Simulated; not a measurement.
## Simulated STM of Rh(211)

Wanted: filled- and empty-state images of Rh(211).

Program: an electronic-structure code. Level of theory: plane-wave DFT, PBE, built-in PAW, in the first sound run; inputs show where later runs differ. Results are calculated unless marked as measured.

## Step 1: Set-up

The cell holds 12 atoms: 12 Rh. Cell: a = 2.687 Å, b = 6.582 Å, c = 25.532 Å, α = 90.0°, β = 90.0°, γ = 90.0°. Vacuum lies along c.

## Step 2: Relaxing the slab

The structure is relaxed first, because levels and dipoles at a surface follow the positions of the outer atoms.

The input, input.yaml:

```yaml
crystal:
  lattice:
    - [2.68700577, 0.0, 0.0]
    - [0.0, 6.58179307, 0.0]
    - [0.0, 0.0, 25.5323892707]
  atoms:
    - { symbol: Rh, position: [0.5, 0.0, 0.3329104813] }
    - { symbol: Rh, position: [0.0, 0.66666667, 0.3632903938] }
    - { symbol: Rh, position: [0.5, 0.33333333, 0.3936703063] }
    - { symbol: Rh, position: [0.0, 0.0, 0.4240502188] }
    - { symbol: Rh, position: [0.5, 0.66666667, 0.4544301313] }
    - { symbol: Rh, position: [0.0, 0.33333333, 0.4848100438] }
    - { symbol: Rh, position: [0.5, 0.0, 0.5151899562] }
    - { symbol: Rh, position: [0.0, 0.66666667, 0.5455698687] }
    - { symbol: Rh, position: [0.5, 0.33333333, 0.5759497812] }
    - { symbol: Rh, position: [0.0, 0.0, 0.6063296937] }
    - { symbol: Rh, position: [0.5, 0.66666667, 0.6367096062] }
    - { symbol: Rh, position: [0.0, 0.33333333, 0.6670895187] }
kpoints:
  mp_grid: { grid: [10, 4, 1] }
hamiltonian:
  xc: pbe
scf:
  occupations: { method: fermi_dirac, width: 0.1 }
  convergence: { dr2_threshold: 1.0e-08 }
efield:
  axis: 3
  dipole_correction: true
  ramp_position: 0.97
  ramp_width: 0.06
relax:
  f_tol: 0.015
  max_steps: 90
  constraints: [{ sites: [0, 1, 2, 3] }]
output:
  write_potential: true
  write_density: true
  volumetric_format: npy
```

Run with:

```sh
dft run input.yaml --threads 4 --pin off --max-ram 6144MiB --backend cpu --events-out ev --progress --plain --runs-dir out
```

Numbers of over 12 decimals in the logs are rounded to 6 here.

What it wrote:

```text
Engine: dft, aarch64-unknown-linux-gnu
Pseudopotentials: kind: paw
Pseudopotential: Rh, paw, valence charge 17, recommended cutoff 420 eV (normal), Rh.paw
Functional definition: PBE
  parameter kappa = 0.804
  parameter beta = 0.066725
  exchange = pbe_x(kappa = kappa, mu = beta*pi^2/3)
  correlation = pbe_c(beta = beta)
Crystal: 12 atoms, lattice volume = 451.548 Å³
Basis set: ecut = 420 eV, 8817 PW (Γ), exchange–correlation on 36×90×360 points (8 copies of the dense FFT grid, shifted against one another)
Bands: 123, of which v1, the nominal top of the filled ones, is band 102 counted from 1 (101 counted from 0)
Symmetry: 2 space group operations
k-points: 18 of 40 (time reversal used)
Non-local potential: Rh, projectors of the file, l = 0: 3, l = 1: 2, l = 2: 2, l = 3: 1
PAW form: soft (Blöchl's): semilocal exchange-correlation on the pseudo side does not see the compensation charge
PAW one-centre angular grid: Rh, 590 points (default); XC on 64 Gauss nodes
Initial density: superposition of atomic densities (neutral atoms: chi_scale 0, normalization atom), corrected by the library's trained network
Initial wavefunctions: pseudopotential atomic-orbital guess
Functional: x = pbe(κ = 0.804, μ = 0.219515), c = pbe(β = 0.066725)
SCF iter   1: F=—  HF=-76829.688591 eV  |F-HF|=—  |Δ(HF+E_count)|=         —  Δρ=6.33e-3  dr2=6.21e-1  ethr=1.77e-3  p=0.000 e·Å  D=3.03e-10 V/Å  ΔV_dip=-0.00 eV  dr2_dipole=8.10e-7  V_vac-E_F(+/−)=4.66/4.66 eV  ⟨swp⟩=7.9  Hψ=9990  notcnv=0  defer=34
efield: sawtooth ramp at fractional position 0.9700 (set: `efield.ramp_position`, or a place that a band, a saddle search or an elastic batch's reference lends), width 0.0600; the density the first Hamiltonian is built on has a dipole p = 0.000 e·Å; the dipole correction subtracts the counter field D = 3.03e-10 V/Å, which shifts the + side's vacuum level by -0.00 eV against the − side's; the planar-averaged density in the ramp window peaks in size at 1.3e-5 e/Å³
preconditioner: auto → LDOS  [metal: Δε(μ)=0.006 eV  Ē_g=5.375 eV  σ=0.100 eV  W_gap=0.01  n_scr=84 (ndim 8)  ℏωp=18.2 eV  f_vac=0.575  D(μ)=19.02/eV (n_scr^D=156)  β→1.0]
SCF iter   2: F=—  HF=-76829.682188 eV  |F-HF|=—  |Δ(HF+E_count)|=   6.40e-3  Δρ=2.59e-3  dr2=1.91e-2  ethr=3.04e-4  p=-0.000 e·Å  D=-9.34e-6 V/Å  ΔV_dip=0.00 eV  dr2_dipole=1.41e-6  V_vac-E_F(+/−)=4.84/4.84 eV  ⟨swp⟩=1.8  Hψ=2619  notcnv=0  defer=52
SCF iter   3: F=—  HF=-76829.680013 eV  |F-HF|=—  |Δ(HF+E_count)|=   2.18e-3  Δρ=9.66e-4  dr2=7.92e-3  ethr=9.37e-6  p=-0.000 e·Å  D=-5.74e-6 V/Å  ΔV_dip=0.00 eV  dr2_dipole=2.14e-6  V_vac-E_F(+/−)=4.83/4.83 eV  ⟨swp⟩=3.8  Hψ=5454  notcnv=0  defer=52
SCF iter   4: F=—  HF=-76829.679022 eV  |F-HF|=—  |Δ(HF+E_count)|=   9.91e-4  Δρ=2.83e-4  dr2=6.58e-4  ethr=3.88e-6  p=-0.000 e·Å  D=-7.79e-7 V/Å  ΔV_dip=0.00 eV  dr2_dipole=7.56e-7  V_vac-E_F(+/−)=4.84/4.84 eV  ⟨swp⟩=2.1  Hψ=3124  notcnv=0  defer=52
SCF iter   5: F=—  HF=-76829.678980 eV  |F-HF|=—  |Δ(HF+E_count)|=   4.23e-5  Δρ=7.14e-5  dr2=3.26e-5  ethr=3.22e-7  p=-0.000 e·Å  D=-1.06e-6 V/Å  ΔV_dip=0.00 eV  dr2_dipole=3.18e-8  V_vac-E_F(+/−)=4.84/4.84 eV  ⟨swp⟩=2.2  Hψ=3204  notcnv=0  defer=52
SCF iter   6: F=—  HF=-76829.678587 eV  |F-HF|=—  |Δ(HF+E_count)|=   3.93e-4  Δρ=2.39e-5  dr2=6.16e-6  ethr=1.60e-8  p=0.000 e·Å  D=6.37e-7 V/Å  ΔV_dip=-0.00 eV  dr2_dipole=7.59e-9  V_vac-E_F(+/−)=4.84/4.84 eV  ⟨swp⟩=2.1  Hψ=3261  notcnv=0  defer=52
SCF iter   7: F=—  HF=-76829.678398 eV  |F-HF|=—  |Δ(HF+E_count)|=   1.89e-4  Δρ=8.12e-6  dr2=3.50e-7  ethr=3.02e-9  p=0.000 e·Å  D=1.37e-7 V/Å  ΔV_dip=-0.00 eV  dr2_dipole=1.79e-10  V_vac-E_F(+/−)=4.84/4.84 eV  ⟨swp⟩=2.1  Hψ=3070  notcnv=0  defer=52
SCF iter   8: F=—  HF=-76829.678398 eV  |F-HF|=—  |Δ(HF+E_count)|=   6.30e-7  Δρ=2.70e-6  dr2=3.60e-8  ethr=1.72e-10  p=0.000 e·Å  D=1.60e-7 V/Å  ΔV_dip=-0.00 eV  dr2_dipole=1.72e-11  V_vac-E_F(+/−)=4.84/4.84 eV  ⟨swp⟩=2.7  Hψ=4264  notcnv=0  defer=52
SCF iter   9: F=-76829.678398 eV  HF=-76829.678398 eV  |F-HF|=3.19e-8  |Δ(HF+E_count)|=   9.34e-8  Δρ=9.59e-7  dr2=5.74e-9  ethr=4.90e-12  p=0.000 e·Å  D=3.51e-8 V/Å  ΔV_dip=-0.00 eV  dr2_dipole=4.77e-12  V_vac-E_F(+/−)=4.84/4.84 eV  ⟨swp⟩=10.1  Hψ=15638  notcnv=0
SCF 1 converged in 9 iterations: F = -76829.678398 eV  dr2 = 5.74e-9
  greatest PAW one-centre occupation: 1.000 electrons in one spin orbital (limit 2), on the Rh atom at site 6 (counted from 0), in its partial waves of l = 0
relax step   1: F+E_penalty+E_count = -76829.67839849 eV  Δ(F+E_penalty+E_count) = +0.000e0 eV  max|allowed force component| = 5.681e-1 eV/Å  Δτ_max = 0.0000 Å  (9 SCF iters, accepted)
Initial density: handed on by an earlier stage of this run
Initial wavefunctions: those handed on with the density
iter 1 solved again at ethr=2.70e-4 eV; its pass at ethr=3.10e-3 eV (dr2=5.50e-1 eV) is discarded
SCF iter   1: F=—  HF=-76829.754769 eV  |F-HF|=—  |Δ(HF+E_count)|=         —  Δρ=7.82e-3  dr2=4.90e-1  ethr=2.70e-4  p=0.000 e·Å  D=1.59e-7 V/Å  ΔV_dip=-0.00 eV  dr2_dipole=7.62e-2  V_vac-E_F(+/−)=4.84/4.84 eV  ⟨swp⟩=1.3  Hψ=7139  notcnv=0  defer=51
efield: sawtooth ramp at fractional position 0.9700 (set: `efield.ramp_position`, or a place that a band, a saddle search or an elastic batch's reference lends), width 0.0600; the density the first Hamiltonian is built on has a dipole p = 0.000 e·Å; the dipole correction subtracts the counter field D = 1.59e-7 V/Å, which shifts the + side's vacuum level by -0.00 eV against the − side's; the planar-averaged density in the ramp window peaks in size at 1.5e-6 e/Å³
preconditioner: auto → LDOS  [metal: Δε(μ)=0.014 eV  Ē_g=5.415 eV  σ=0.100 eV  W_gap=0.04  n_scr=84 (ndim 8)  ℏωp=18.2 eV  f_vac=0.576  D(μ)=19.03/eV (n_scr^D=156)  β→1.0]
SCF iter   2: F=—  HF=-76829.737146 eV  |F-HF|=—  |Δ(HF+E_count)|=   1.76e-2  Δρ=3.66e-3  dr2=3.52e-2  ethr=2.40e-4  p=-0.003 e·Å  D=-1.09e-3 V/Å  ΔV_dip=0.03 eV  dr2_dipole=1.38e-4  V_vac-E_F(+/−)=4.87/4.84 eV  ⟨swp⟩=2.2  Hψ=3238  notcnv=0  defer=51
SCF iter   3: F=—  HF=-76829.730545 eV  |F-HF|=—  |Δ(HF+E_count)|=   6.60e-3  Δρ=1.31e-3  dr2=1.06e-2  ethr=1.72e-5  p=-0.001 e·Å  D=-4.79e-4 V/Å  ΔV_dip=0.01 eV  dr2_dipole=9.16e-4  V_vac-E_F(+/−)=4.85/4.84 eV  ⟨swp⟩=2.9  Hψ=4463  notcnv=0  defer=51
SCF iter   4: F=—  HF=-76829.729434 eV  |F-HF|=—  |Δ(HF+E_count)|=   1.11e-3  Δρ=3.76e-4  dr2=8.35e-4  ethr=5.18e-6  p=-0.002 e·Å  D=-8.85e-4 V/Å  ΔV_dip=0.02 eV  dr2_dipole=9.88e-6  V_vac-E_F(+/−)=4.86/4.84 eV  ⟨swp⟩=2.0  Hψ=3100  notcnv=0  defer=51
[...]
SCF iter   5: F=—  HF=-76829.734459 eV  |F-HF|=—  |Δ(HF+E_count)|=   3.87e-4  Δρ=2.91e-5  dr2=6.73e-6  ethr=2.41e-8  p=-0.003 e·Å  D=-1.35e-3 V/Å  ΔV_dip=0.03 eV  dr2_dipole=4.77e-8  V_vac-E_F(+/−)=4.87/4.83 eV  ⟨swp⟩=3.4  Hψ=4448  notcnv=0  defer=51
SCF iter   6: F=—  HF=-76829.734278 eV  |F-HF|=—  |Δ(HF+E_count)|=   1.82e-4  Δρ=1.03e-5  dr2=8.30e-7  ethr=3.30e-9  p=-0.003 e·Å  D=-1.34e-3 V/Å  ΔV_dip=0.03 eV  dr2_dipole=4.36e-10  V_vac-E_F(+/−)=4.87/4.83 eV  ⟨swp⟩=1.6  Hψ=2359  notcnv=0  defer=51
SCF iter   7: F=—  HF=-76829.734279 eV  |F-HF|=—  |Δ(HF+E_count)|=   1.23e-6  Δρ=2.57e-6  dr2=3.66e-8  ethr=4.07e-10  p=-0.003 e·Å  D=-1.33e-3 V/Å  ΔV_dip=0.03 eV  dr2_dipole=2.55e-9  V_vac-E_F(+/−)=4.87/4.83 eV  ⟨swp⟩=2.1  Hψ=2819  notcnv=0  defer=51
SCF iter   8: F=-76829.734279 eV  HF=-76829.734279 eV  |F-HF|=1.07e-8  |Δ(HF+E_count)|=   1.31e-7  Δρ=9.28e-7  dr2=4.42e-9  ethr=4.90e-12  p=-0.003 e·Å  D=-1.33e-3 V/Å  ΔV_dip=0.03 eV  dr2_dipole=4.67e-12  V_vac-E_F(+/−)=4.87/4.83 eV  ⟨swp⟩=10.4  Hψ=16477  notcnv=0
SCF 3 converged in 8 iterations: F = -76829.734279 eV  dr2 = 4.42e-9
  greatest PAW one-centre occupation: 1.000 electrons in one spin orbital (limit 2), on the Rh atom at site 5 (counted from 0), in its partial waves of l = 0
relax step   3: F+E_penalty+E_count = -76829.73427905 eV  Δ(F+E_penalty+E_count) = -5.431e-3 eV  max|allowed force component| = 4.082e-2 eV/Å  Δτ_max = 0.0224 Å  (8 SCF iters, accepted)
SCF iter   1: F=—  HF=-76829.735111 eV  |F-HF|=—  |Δ(HF+E_count)|=         —  Δρ=3.33e-4  dr2=5.85e-4  ethr=1.19e-5  p=-0.003 e·Å  D=-1.33e-3 V/Å  ΔV_dip=0.03 eV  dr2_dipole=1.20e-4  V_vac-E_F(+/−)=4.87/4.83 eV  ⟨swp⟩=2.0  Hψ=3826  notcnv=0  defer=51
efield: sawtooth ramp at fractional position 0.9700 (set: `efield.ramp_position`, or a place that a band, a saddle search or an elastic batch's reference lends), width 0.0600; the density the first Hamiltonian is built on has a dipole p = -0.003 e·Å; the dipole correction subtracts the counter field D = -1.33e-3 V/Å, which shifts the + side's vacuum level by +0.03 eV against the − side's; the planar-averaged density in the ramp window peaks in size at 2.1e-6 e/Å³
preconditioner: auto → LDOS  [metal: Δε(μ)=0.021 eV  Ē_g=5.401 eV  σ=0.100 eV  W_gap=0.05  n_scr=84 (ndim 8)  ℏωp=18.2 eV  f_vac=0.576  D(μ)=19.04/eV (n_scr^D=156)  β→1.0]
SCF iter   2: F=—  HF=-76829.735086 eV  |F-HF|=—  |Δ(HF+E_count)|=   2.44e-5  Δρ=1.38e-4  dr2=6.84e-5  ethr=2.87e-7  p=-0.004 e·Å  D=-1.41e-3 V/Å  ΔV_dip=0.04 eV  dr2_dipole=4.41e-6  V_vac-E_F(+/−)=4.87/4.83 eV  ⟨swp⟩=2.0  Hψ=3584  notcnv=0  defer=51
SCF iter   3: F=—  HF=-76829.734698 eV  |F-HF|=—  |Δ(HF+E_count)|=   3.89e-4  Δρ=6.15e-5  dr2=2.06e-5  ethr=3.36e-8  p=-0.003 e·Å  D=-1.32e-3 V/Å  ΔV_dip=0.03 eV  dr2_dipole=8.40e-8  V_vac-E_F(+/−)=4.87/4.83 eV  ⟨swp⟩=2.6  Hψ=4136  notcnv=0  defer=51
SCF iter   4: F=—  HF=-76829.734692 eV  |F-HF|=—  |Δ(HF+E_count)|=   5.64e-6  Δρ=1.83e-5  dr2=1.19e-6  ethr=1.01e-8  p=-0.003 e·Å  D=-1.36e-3 V/Å  ΔV_dip=0.03 eV  dr2_dipole=1.89e-8  V_vac-E_F(+/−)=4.87/4.83 eV  ⟨swp⟩=2.9  Hψ=3865  notcnv=0  defer=51
SCF iter   5: F=—  HF=-76829.734495 eV  |F-HF|=—  |Δ(HF+E_count)|=   1.97e-4  Δρ=4.34e-6  dr2=1.18e-7  ethr=5.84e-10  p=-0.003 e·Å  D=-1.36e-3 V/Å  ΔV_dip=0.03 eV  dr2_dipole=2.47e-9  V_vac-E_F(+/−)=4.87/4.83 eV  ⟨swp⟩=2.3  Hψ=3547  notcnv=0  defer=51
SCF iter   6: F=—  HF=-76829.734495 eV  |F-HF|=—  |Δ(HF+E_count)|=   2.29e-7  Δρ=1.83e-6  dr2=1.93e-8  ethr=5.77e-11  p=-0.003 e·Å  D=-1.37e-3 V/Å  ΔV_dip=0.03 eV  dr2_dipole=6.08e-11  V_vac-E_F(+/−)=4.87/4.83 eV  ⟨swp⟩=2.1  Hψ=3279  notcnv=0  defer=51
SCF iter   7: F=-76829.734495 eV  HF=-76829.734495 eV  |F-HF|=1.09e-8  |Δ(HF+E_count)|=   5.04e-8  Δρ=5.15e-7  dr2=1.37e-9  ethr=4.90e-12  p=-0.003 e·Å  D=-1.37e-3 V/Å  ΔV_dip=0.03 eV  dr2_dipole=1.43e-11  V_vac-E_F(+/−)=4.87/4.83 eV  ⟨swp⟩=9.3  Hψ=15195  notcnv=0
SCF 4 converged in 7 iterations: F = -76829.734495 eV  dr2 = 1.37e-9
relax step   4: F+E_penalty+E_count = -76829.73449506 eV  Δ(F+E_penalty+E_count) = -2.160e-4 eV  max|allowed force component| = 1.058e-2 eV/Å  Δτ_max = 0.0047 Å  (7 SCF iters, accepted)
NSCF: frozen V_eff on 18 k-points
the band table was solved once a step of the walk had ended and its energy, with any forces and stress, was formed, with the checks that follow a solve (10969 applications of the Hamiltonian). They found nothing against the state; the energy, forces and stress were not computed again (output.eigenvalues in the input reference)
SCF converged after 7 iterations
Free energy (F): -76829.734495 eV
Harris-Foulkes:  -76829.734495 eV  (|F-HF|=1.09e-8)
Internal energy: -76829.098099 eV  (E = F + TS)
E sigma→0 (E₀):  -76829.416297 eV
Entropy (-TS):   -0.636396 eV (-53.033 meV/atom)
Fermi energy:    5.088611 eV
Dipole field:    D = -0.001363 V/Å  (p = -0.003402 e·Å, saw-weighted, corrected)
Work function:   Φ+ = 4.8683 eV   Φ− = 4.8335 eV
Levels:          The Fermi level and band energies are counted from a zero that moves with the ramp; work functions are not
--- Per-component energies (eV) ---
  E_band       = -4493.138678
  E_kinetic    = 6870.025599
  E_local      = -384352.476371  (includes V_loc(G=0)·N_el)
  E_nonlocal   = 4265.737114
  E_hartree    = 187656.452252
  E_xc         = -2653.858894
  E_vxc        = -3330.317901  (∫ρ·V_xc dr)
  E_paw        = -43046.635907  (= ΣΔE_a)
  E_vpaw       = -3259.018362  (= ΣTr[D̂ρ^β])
  E_aug_tail   = 0.010249  (compensation charges beyond the density's cutoff)
  E_efield     = 0.000002  (sawtooth field / dipole correction)
  E_vefield    = 0.001669  (∫n·V_field dr)
  E_ewald      = 154431.647857
  E_smearing   = -0.636396  (= −TS)
  E_closure    = -0.000000  (closes the sum)
  Σ components = -76829.734495   (vs F -76829.734495, Δ=0.00e0)
--- Forces (eV/Å), atoms counted from 1 ---
  atom   1  Rh     0.00000000    -0.12270804     0.59925379
  atom   2  Rh     0.00000000     0.11902213     0.10450745
  atom   3  Rh     0.00000000     0.07382957    -0.52098599
  atom   4  Rh     0.00000000    -0.07180323    -0.18785852
  atom   5  Rh     0.00000000     0.00158631    -0.00290296
  atom   6  Rh     0.00000000    -0.00075585     0.00268818
  atom   7  Rh     0.00000000     0.00198047     0.00011530
  atom   8  Rh     0.00000000    -0.00295738     0.00192956
  atom   9  Rh     0.00000000     0.00188558    -0.00295239
  atom  10  Rh     0.00000000     0.00001008     0.01058070
  atom  11  Rh     0.00000000     0.00823798    -0.00075414
  atom  12  Rh     0.00000000    -0.00831945    -0.00364428
  max |Σ_I F_I| component: 2.33e-5 eV/Å
--- Band table (eV; the first three rows and the last of 18) ---
  k-point 0: bands = [... 98 lower, 4.5290, 4.6465, 4.7065, 4.7919, 4.8197, 4.9845, 5.1629, 5.3204, ... 17 higher]
  k-point 1: bands = [... 98 lower, 4.5331, 4.7052, 4.8680, 4.8930, 4.9010, 4.9602, 5.1757, 5.1835, ... 17 higher]
  k-point 2: bands = [... 98 lower, 4.4786, 4.7066, 4.8445, 4.9133, 4.9290, 5.0170, 5.0581, 5.1708, ... 17 higher]
  k-point 17: bands = [... 98 lower, 5.3592, 5.3597, 5.6187, 5.6259, 5.7079, 5.7248, 5.8607, 5.8754, ... 17 higher]
--- Relaxed structure (4 steps of the walk, 4 accepted, 0 SCFs on fresh bases) ---
  F+E_penalty+E_count = -76829.73449506 eV   max|allowed force component| = 1.058e-2 eV/Å
  atoms:
    - { symbol: Rh, position: [0.500000, 0.0, 0.3329104813] }
    - { symbol: Rh, position: [0.0, 0.66666667, 0.363290] }
    - { symbol: Rh, position: [0.500000, 0.333333, 0.3936703063] }
    - { symbol: Rh, position: [0.0, 0.0, 0.424050] }
    - { symbol: Rh, position: [0.500000, 0.662744, 0.454709] }
    - { symbol: Rh, position: [0.0, 0.329582, 0.485513] }
    - { symbol: Rh, position: [0.500000, -0.00116017, 0.515967] }
    - { symbol: Rh, position: [0.0, 0.667259, 0.545181] }
    - { symbol: Rh, position: [0.500000, 0.329350, 0.576321] }
    - { symbol: Rh, position: [0.0, -0.0050324, 0.610173] }
    - { symbol: Rh, position: [0.500000, 0.662827, 0.636153] }
    - { symbol: Rh, position: [0.0, 0.334278, 0.664873] }
```

It took 99 s on 4 threads of Arm Neoverse V2, shared host; peak memory 1.6 GiB; 6.5 min of CPU time.

Step by step:

```tsv
step	energy less that of the first step (eV)	largest force component (eV/Å)
1	0.0000	0.5681
2	-0.0504	0.2623
3	-0.0559	0.0408
4	-0.0561	0.0106
```

Forces are held to the 2 operations that the run works with; a distortion that breaks them can't arise in this run.

The atoms that moved most (Å):

```tsv
atom	dx	dy	dz	length
Rh10	0.000	-0.033	0.098	0.104
Rh12	0.000	0.006	-0.057	0.057
Rh6	0.000	-0.025	0.018	0.031
Rh11	0.000	-0.025	-0.014	0.029
Rh9	0.000	-0.026	0.009	0.028
Rh5	0.000	-0.026	0.007	0.027
Rh7	0.000	-0.008	0.020	0.021
Rh8	0.000	0.004	-0.010	0.011
```

Numbers from this step:

* energy at zero smearing: -76829.4163 eV
* work function, upper face: 4.868 eV
* work function, lower face: 4.833 eV
* dipole along the normal: -0.003402 e·Å
* step between the vacuum levels: 0.03481 eV

The relaxation took 4 steps and lowered the energy by 0.056 eV; the largest force on the free atoms ends at 0.011 eV/Å.

The work function of the upper face is 4.87 eV.

[end of part 1 of 3]

[Logs are printed without paths, hosts, clocks, repeated set-up lines and the standing remarks that a program may print on its own settings, such as how far it seeks lower states.]

[Hosts, paths, dates, database ids (printed as entryN), source tags and the programs' standing remarks are cut or masked in the printed files.]
